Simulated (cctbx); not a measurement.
**Diagnosing a refinement**

Cell a = 4.1400 Å, b = 4.1400 Å, c = 95.2530 Å, α = 90.00°, β = 90.00°, γ = 120.00°; space group R-3m (no. 166).

The data are simulated with cctbx, not measured: Cu Kα, λ = 1.54184 Å, to d = 0.8 Å, 50 % of the full sphere, strongest reflection 40000 counts, noise from counting, a 6 % proportional error and a noise floor of 8 counts (s.d.); no absorption, and some extinction, which the refinements don't model.

An anisotropic refinement with weights 1/σ² prints:

```text
Rint 0.051, 454 unique reflections to 0.80 A
cycle     R1     wR2    GooF  max shift (A)
   1  0.5187  0.8125  17.397   0.14017
   8  0.4004  0.6350  13.596   0.00026
final R1 0.4004 wR2 0.6350 GooF 13.596  parameters 23  data/parameter 19.7
atom        x        y        z      Ueq    occ   su(xyz)  su(Uiso or U11)
Bi1    0.33333  0.66667  0.25914  -0.0008  1.000  0.00017  0.0041  NPD
Bi2    0.33333  0.66667  0.31667   0.0085  1.000  0.00022  0.0043
Bi3    0.66667  0.33333  0.15387  -0.0107  1.000  0.00013  0.0037  NPD
Bi4    0.66667  0.33333  0.21972  -0.0071  1.000  0.00017  0.0034  NPD
Re1    0.00000  0.00000  0.00000   0.0041  1.000  0.00000  0.0068
Re2    0.66667  0.33333  0.03815  -0.0049  1.000  0.00013  0.0049  NPD
Te1    0.33333  0.66667  0.18599  -0.0052  1.000  0.00018  0.0059  NPD
Te2    0.66667  0.33333  0.10103  -0.0139  1.000  0.00014  0.0050  NPD
difference map: max 294.52 min -154.11 rms 20.72
Q1    0.0000  0.0000  0.1768    6  295.49  0.25 A from Bi3
Q2    0.0000  0.0000  0.1162    6  289.00  0.24 A from Bi4
Q3    0.0000  0.0000  0.4110    6  275.41  0.34 A from Bi1
Q4    0.0000  0.0000  0.3526    6  263.04  0.25 A from Bi2
Q5    0.0000  0.0000  0.0605    6  260.93  2.72 A from Bi1
Q6    0.0000  0.0000  0.0000    3  225.75  0.00 A from Re1
```

**Question.** Can this result stand? If not, what is the likely fault?

Mend it. The fault: an atom left out, Re at (2/3, 1/3, 0.2715). Against the right model at the same level, R1 goes from 0.0217 to 0.4004 and GooF from 1.01 to 13.60, U of Te2 shrinks from 0.0065 to -0.0139 Å², U of Bi4 shrinks from 0.0044 to -0.0071 Å², the top difference peak, 295.5 e/Å³, lies on Bi3 and Bi1, Bi3, Bi4, Re2, Te1 and Te2 go non-positive-definite. Q5 is the missing atom. With scattering power missing, scale and phases suffer, so peaks may also grow on the heavy atoms.

The compound is Re5Bi8Te4. The right model at the same level gives:

```text
Rint 0.051, 454 unique reflections to 0.80 A
cycle     R1     wR2    GooF  max shift (A)
   1  0.0276  0.0678   1.457   0.00180
   2  0.0217  0.0470   1.010   0.00000
final R1 0.0217 wR2 0.0470 GooF 1.010  parameters 26  data/parameter 17.5
atom        x        y        z      Ueq    occ   su(xyz)  su(Uiso or U11)
Bi1    0.33333  0.66667  0.25694   0.0063  1.000  0.00001  0.0002
Bi2    0.33333  0.66667  0.31503   0.0061  1.000  0.00001  0.0002
Bi3    0.66667  0.33333  0.15604   0.0037  1.000  0.00001  0.0002
Bi4    0.66667  0.33333  0.21813   0.0044  1.000  0.00001  0.0002
Re1    0.66667  0.33333  0.27152   0.0069  1.000  0.00001  0.0002
Re2    0.00000  0.00000  0.00000   0.0051  1.000  0.00000  0.0003
Re3    0.66667  0.33333  0.03713   0.0033  1.000  0.00001  0.0002
Te1    0.33333  0.66667  0.18603   0.0105  1.000  0.00001  0.0003
Te2    0.66667  0.33333  0.10083   0.0065  1.000  0.00001  0.0003
difference map: max 2.36 min -5.68 rms 0.67
Q1    0.0000  0.0000  0.4387    6    2.44  2.43 A from Te2
Q2    0.0000  0.0000  0.1501    6    2.36  2.40 A from Te1
Q3    0.0000  0.0000  0.0168    6    2.17  1.60 A from Re2
Q4    0.0000  0.0000  0.1943    6    2.01  1.62 A from Bi3
Q5    0.0000  0.0000  0.3850    6    1.83  2.36 A from Bi1
Q6    0.0569  0.5285  0.6760   18    1.81  1.33 A from Re2
```

This is a model crystal, built by substitution and not relaxed, with assumed displacement parameters.

What the underlying runs cost (cctbx, Re5Bi8Te4), all on 1 thread of Arm Neoverse V2, shared host:

| run | wall time |
| --- | --- |
| refinement | 0.4 s |
| refinement (altered settings) | 0.66 s |

[Middle refinement cycles are left out of these outputs.]

[Logs are printed without paths, hosts, clocks, repeated set-up lines and the standing remarks that a program may print on its own settings, such as how far it seeks lower states.]
